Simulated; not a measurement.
Entries from a set of simulations; values are calculated unless marked as measured.

### Au(111) / 3.5 Å vacuum / Pd(111) under bias

The cell holds 23 atoms: 11 Au and 12 Pd. Its edges and angles: a = 2.884 Å, b = 2.884 Å, c = 63.519 Å, α = 90.0°, β = 90.0°, γ = 120.0°. It derives from Au and Pd. Regions: left lead, 11 atoms (11 Au); right lead, 12 atoms (12 Pd). Vacuum lies along c.

- method: plane-wave DFT, PBEsol, PAW files; density and current solved under bias between two reservoirs (Landauer), atoms on ideal sites; PAW set soft_1 (and 2 further levels or steps)
- program: unnamed code
- settings of one run: cutoff 420 eV, 8×8×1 k-mesh, Fermi-Dirac occupations, smearing width 0.1 eV, left face Au(111), right face Pd(111), gap 3.5 A, plane to plane, PAW set soft 1
- cost: 2 runs, 14 min in all on 4 threads of Intel Xeon Platinum 8488C (Sapphire Rapids), shared host (the runs of this entry)
- notes: The program’s warnings: xc potential rough in thin density. On every other k-point the current differs by up to 3.6 % (at -0.3 V), a sign, though no proof, that the mesh serves. Spin-orbit coupling is left out, which matters for Au.
- conductance at 0 V: 4.3e14 S/m²
- current density at -0.6 V: -2.87e14 A/m²
- current density at -0.3 V: -1.39e14 A/m²
- current density at 0.3 V: 1.19e14 A/m²
- current density at 0.6 V: 2.28e14 A/m²
- voltage drop at 0.6 V: 0.503 V

The junction passes 2.3e14 A/m² at 0.6 V and has a conductance of 4.3e14 S/m² at 0 V. With 0.40 G0 per surface cell the junction lies between tunnelling and contact.

[Hosts, paths, dates, database ids (printed as entryN), source tags and the programs' standing remarks are cut or masked in the printed files.]
